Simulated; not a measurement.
## From PBEsol to G0W0: CF/CF/CF (chair multilayer)

Wanted: the fundamental gap of CF/CF/CF (chair multilayer) with a many-body correction, and what it costs.

Program: an electronic-structure code. Level of theory: PBEsol, then G0W0 on it, plane waves, PAW. Results are calculated unless marked as measured.

Report form: the programs' logs are mostly left out.

## (1) Starting point

The cell holds 12 atoms: 6 C and 6 F. Its edges and angles: a = 2.610 Å, b = 2.610 Å, c = 57.600 Å, α = 90.0°, β = 90.0°, γ = 120.0°. Regions: layer 1 (CF), 4 atoms (2 C and 2 F); layer 2 (CF), 4 atoms (2 C and 2 F); layer 3 (CF), 4 atoms (2 C and 2 F). Vacuum lies along c.

The start is a generated structure, not a measured one. The Coulomb interaction is cut off across the vacuum.

## (2) Relaxing the structure

A relaxation at this level of theory: leftover forces would pass straight into the levels.

This step: DFT, PBEsol-D3(BJ), plane waves, PAW; PAW set soft_1.

input.yaml

```yaml
crystal:
  lattice:
    - [2.61, 0.0, 0.0]
    - [-1.305, 2.2603263039, 0.0]
    - [0.0, 0.0, 57.6]
  atoms:
    - { symbol: C, position: [0.3333333333, 0.6666666667, 0.4008680555] }
    - { symbol: C, position: [0.6666666667, 0.3333333333, 0.3921875] }
    - { symbol: F, position: [0.3333333333, 0.6666666667, 0.4248263889] }
    - { symbol: F, position: [0.6666666667, 0.3333333333, 0.3682291667] }
    - { symbol: C, position: [0.3333333333, 0.6666666667, 0.5043402778] }
    - { symbol: C, position: [0.6666666667, 0.3333333333, 0.4956597222] }
    - { symbol: F, position: [0.3333333333, 0.6666666667, 0.5282986111] }
    - { symbol: F, position: [0.6666666667, 0.3333333333, 0.4717013889] }
    - { symbol: C, position: [0.3333333333, 0.6666666667, 0.6078125] }
    - { symbol: C, position: [0.6666666667, 0.3333333333, 0.5991319445] }
    - { symbol: F, position: [0.3333333333, 0.6666666667, 0.6317708333] }
    - { symbol: F, position: [0.6666666667, 0.3333333333, 0.5751736111] }
  periodic: [true, true, false]
kpoints:
  mp_grid: { grid: [9, 9, 1] }
hamiltonian:
  xc: pbesol
  dispersion: d3bj
  pseudopotentials: { kind: paw, paw: { folder: soft_1 }, xc_functional: pbe }
scf:
  occupations: { method: fermi_dirac, width: 0.02 }
relax:
  f_tol: 0.01
  max_steps: 100
  cell: {}
```

The run is started by

```
dft run input.yaml --threads 8 --pin off --max-ram 17510MiB --backend cpu --events-out ev --progress --plain --runs-dir out
```

Run time: 17 s. Hardware: 8 threads of Arm Neoverse V1, shared host; peak memory 1 GiB.

Step by step:

```csv
step,energy less that of the first step (eV),largest force component (eV/Å),volume (Å³)
1,0.0000,0.7402,339.81
2,-0.0841,0.2598,335.10
3,-0.1034,0.0180,331.04
4,-0.1028,0.0146,331.72
5,-0.1029,0.0016,331.71
6,-0.1030,0.0190,331.73
7,-0.1030,0.0082,331.73
8*,-0.0930,0.0086,331.73
9,-0.0936,0.0006,331.36
10*,-0.0931,0.0006,331.36
```

Relaxation steps marked * repeat the geometry before them on a plane-wave basis chosen anew for their cell, so energy and pressure can jump there.

The run keeps the 12 symmetry operations that it works with, so distortions that break them were not tested.

```csv
cell as run,before,after,change
a (Å),2.610,2.577,-1.3 %
b (Å),2.610,2.577,-1.3 %
```

The atoms that moved most (Å, along periodic axes as changes of fractional coordinates times the final cell, across vacuum about the mean position):

```csv
atom,dx,dy,dz,length
F4,0.000,0.000,0.119,0.119
F11,0.000,0.000,-0.119,0.119
C9,0.000,0.000,-0.102,0.102
C2,0.000,0.000,0.102,0.102
C10,0.000,0.000,-0.096,0.096
C1,0.000,0.000,0.096,0.096
F3,0.000,0.000,0.079,0.079
F12,0.000,0.000,-0.079,0.079
```

## (3) The PBEsol band structure

Levels along a band path, at the cheap level, show where the edges lie and whether the meshes to come will hold them.

This step: DFT, PBEsol, plane waves, PAW; PAW set soft_1.

The cell differs from the one that the last finished run ended in (c 57.600 → 53.100 Å).

input.yaml

```yaml
crystal:
  lattice:
    - [2.5773547289, 0.0, 0.0]
    - [-1.2886773645, 2.2320546698, 0.0]
    - [0.0, 0.0, 53.1]
  atoms:
    - { symbol: C, position: [0.3333333333, 0.6666666667, 0.3942698938] }
    - { symbol: C, position: [0.6666666667, 0.3333333333, 0.3849806353] }
    - { symbol: F, position: [0.3333333333, 0.6666666667, 0.4199420461] }
    - { symbol: F, position: [0.6666666667, 0.3333333333, 0.3593025985] }
    - { symbol: C, position: [0.3333333333, 0.6666666667, 0.5046429822] }
    - { symbol: C, position: [0.6666666667, 0.3333333333, 0.4953570178] }
    - { symbol: F, position: [0.3333333333, 0.6666666667, 0.5303149179] }
    - { symbol: F, position: [0.6666666667, 0.3333333333, 0.4696850821] }
    - { symbol: C, position: [0.3333333333, 0.6666666667, 0.6150193647] }
    - { symbol: C, position: [0.6666666667, 0.3333333333, 0.6057301062] }
    - { symbol: F, position: [0.3333333333, 0.6666666667, 0.6406974015] }
    - { symbol: F, position: [0.6666666667, 0.3333333333, 0.5800579539] }
  periodic: [true, true, false]
kpoints:
  mp_grid: { grid: [9, 9, 1] }
  band_path:
    path:
      - [0, 0, 0]
      - [0.5, 0, 0]
      - [0.3333333333333, 0.3333333333333, 0]
      - [0, 0, 0]
    npoints: 10
hamiltonian:
  xc: pbesol
  pseudopotentials: { kind: paw, paw: { folder: soft_1 }, xc_functional: pbe }
scf:
  occupations: { method: fermi_dirac, width: 0.02 }
  n_extra_bands: 8
output:
  eigenvalues: true
  forces: true
  stress: true
  write_density: true
  write_potential: true
  elf: true
  volumetric_format: npy
```

Wall time 4.4 s (8 threads); peak memory 0.98 GiB.

Numbers from this step:

* filled bands: 33
* gap: 2.904 eV
* valence top at: Γ
* conduction bottom at: Γ
* least direct gap: 2.904 eV
* cell height: 53.10 Å
* thickness between outer atoms: 14.94 Å
* ionisation potential (top face): 7.569 eV
* electron affinity (top face): 4.664 eV

The gap is direct, at Γ.

The electronic bands at the labelled points (eV, zero at the top of the highest nominally filled band):

```csv
point,band 30,band 31,band 32,band 33,band 34,band 35,band 36,band 37
Γ,0.00,0.00,0.00,0.00,2.90,3.09,3.31,7.42
halfway,-2.54,-0.96,-0.95,-0.93,4.64,4.74,4.86,7.81
M,-3.70,-1.52,-1.50,-1.48,5.32,5.34,5.36,8.76
halfway,-3.81,-2.32,-2.29,-2.27,7.30,7.33,7.36,9.02
K,-3.76,-3.22,-3.16,-3.10,8.94,8.94,8.98,8.98
halfway,-2.57,-1.62,-1.60,-1.57,5.49,5.60,5.73,8.83
Γ,0.00,0.00,0.00,0.00,2.90,3.09,3.31,7.42
```

Valence density in the ca plane at fractional y = 0.333, with atoms of C and F within 0.2 Å of it. It is the smooth field of the valence electrons, not physical close to the nuclei.

Ten steps, logarithmic in the rise over the least value, from '0' (0 e/Å³) to '9' (12 e/Å³), each cell a mean:
```
00000000000000000024654454321210002565445432
00000000000000000037985555311100013798555531
00000000000000000037986555310000014898655531
00000000000000000026875555311110003687555531
00000000000000000014543454322220001454345432
00000000000000000001222244323431000122224432
00000000000000000001111234333431000111123433
00000000000000000002222344323321000222234432
```
Columns run along c (16.0 Å, from fractional 0.22 to 0.52 of the cell), rows up along a (2.6 Å). Atoms in or near the plane, at fractional coordinates: C at (0.38, 0.67), F at (0.36, 0.67), C at (0.50, 0.67), F at (0.47, 0.67).

Electrostatic potential energy in the ca plane at fractional y = 0.333, with atoms of C and F within 0.2 Å of it. With pseudopotentials it is smooth inside the atoms' cores, unlike the true potential.

Ten even steps from '0' (-56 eV) to '9' (0 eV), each cell a mean:
```
99999999999999999997567546889999999756754688
99999999999999999993114102789999998311410278
99999999999999999982002001689999998200200178
99999999999999999994225203789999999422520378
99999999999999999998678656889999999867865688
99999999999999999999998877788899999999887778
99999999999999999999999876788899999999987778
99999999999999999999998877789999999999887778
```
Columns run along c (16.0 Å, from fractional 0.22 to 0.52 of the cell; values clipped at the 3rd and 97th percentile), rows up along a (2.6 Å). Atoms in or near the plane, at fractional coordinates: C at (0.38, 0.67), F at (0.36, 0.67), C at (0.50, 0.67), F at (0.47, 0.67).

## (4) G0W0 on the 6×6×1 mesh

G0W0 replaces the xc potential by the self-energy, built once from these orbitals. Only a window of levels is corrected, while the sums run over the empty bands that the input names. This step takes PAW set soft_1 files.

This step: G0W0 on PBEsol, plane waves, PAW; PAW set soft_1.

input.yaml, the sections that differ from step 3:

```yaml
kpoints:
  mp_grid: { grid: [6, 6, 1] }
scf:
  occupations: { method: fixed }
  convergence: { dr2_threshold: 1.0e-10 }
gw:
  n_empty_bands: 245
  ecut_chi: 50.0
  qp_bands: [v4, c4]
  qp_kpoints: band_edges
  screening: { model: contour_deformation }
# crystal, hamiltonian: as in step 3
# output: removed
```

The job ended after 44 s (8 threads; peak memory 2.3 GiB; 5.3 min of CPU time).

This step gave:

```
bands summed                                 : 278
plane waves in the screening matrix          : 295
q-points in the mesh                         : 36
G0W0 gap on the mesh                         : 6.105 eV
k of the valence top                         : 0, 0, 0
k of the conduction bottom                   : 0, 0, 0
starting gap on the mesh                     : 2.903 eV
Z at the valence top                         : 0.8334
Z at the conduction bottom                   : 0.8519
least direct G0W0 gap on the computed points : 6.105 eV
```

The gap on the mesh goes from 2.90 eV to 6.10 eV, a correction of +3.20 eV. Between the two edge states, bare exchange in place of the xc potential would open the gap by 10.23 eV, and correlation takes back 7.03 eV.

Limits: finite bands, cutoff and mesh; coarse mesh for a sheet. v1 is the top filled band, c1 the lowest empty one. The levels before and after the correction (eV, zero at the valence-band top of each column):

```csv
,conduction bottom,valence top
Kohn-Sham,2.90,0.00
G0W0,6.10,0.00
```

```csv
,level,occupation,energy (eV)
Kohn-Sham,Γ v4-v3,2,-0.004
Kohn-Sham,Γ v2-v1,2,0.000
Kohn-Sham,Γ c1,0,2.903
Kohn-Sham,Γ c2,0,3.094
Kohn-Sham,Γ c3,0,3.311
Kohn-Sham,Γ c4,0,7.380
G0W0,Γ v4-v3,2,-0.031
G0W0,Γ v2-v1,2,0.000
G0W0,Γ c1,0,6.105
G0W0,Γ c2,0,6.398
G0W0,Γ c3,0,6.669
G0W0,Γ c4,0,8.702
```

How the two edges are built up, in eV (the quasiparticle level is the starting level plus Σx plus Σc less Vxc):

```csv
run,edge,start,Σx,Σc,Vxc,Z,QP
G0W0,valence top,-7.57,-25.62,3.41,-21.05,0.83,-8.73
G0W0,conduction bottom,-4.66,-11.05,-3.62,-16.71,0.85,-2.62
```

## (5) What came out

```json
{
  "PBEsol gap": "2.90 eV, direct",
  "G0W0 gap on the mesh": "6.10 eV, from k = Γ to k = Γ",
  "GW settings": "6×6×1 mesh, 245 empty bands, screening to 50 eV, PAW set soft_1 files",
  "known limits": "not at the basis limit; coarse mesh for a sheet"
}
```

What this shows: G0W0 changes the gap by +3.20 eV, from 2.90 eV to 6.10 eV on the mesh: the valence edge shifts by −1.16 eV and the conduction edge by +2.04 eV on the run's own scale; in a sheet such absolute shifts are far from their band limit. Z is 0.83 and 0.85 at the edges, as usual for well-defined quasiparticles. The GW step took 44 s, about 10 times the 4.4 s of the PBEsol step. The run is at finite bands, cutoff and mesh; with a second rung (135 bands and 28 eV gave 6.48 eV, 278 bands and 50 eV 6.10 eV), a line in one over the bands estimates the limit at 5.75 eV on this mesh. The mesh in the plane is coarse for a sheet; gap and any exciton binding can still move on denser ones.

[Paths, hosts, dates, memory and timing lines, banners, echoed tables and standing remarks are left out of the program output.]

[Logs are printed without paths, hosts, clocks, repeated set-up lines and the standing remarks that a program may print on its own settings, such as how far it seeks lower states.]

[Runs of the session that timed out or met a known fault of the program may be left out.]

[Cells called generated may have been cut or substituted from an entry of the Crystallography Open Database or the Materials Project.]

[Hosts, paths, dates, database ids (printed as entryN), source tags and the programs' standing remarks are cut or masked in the printed files.]
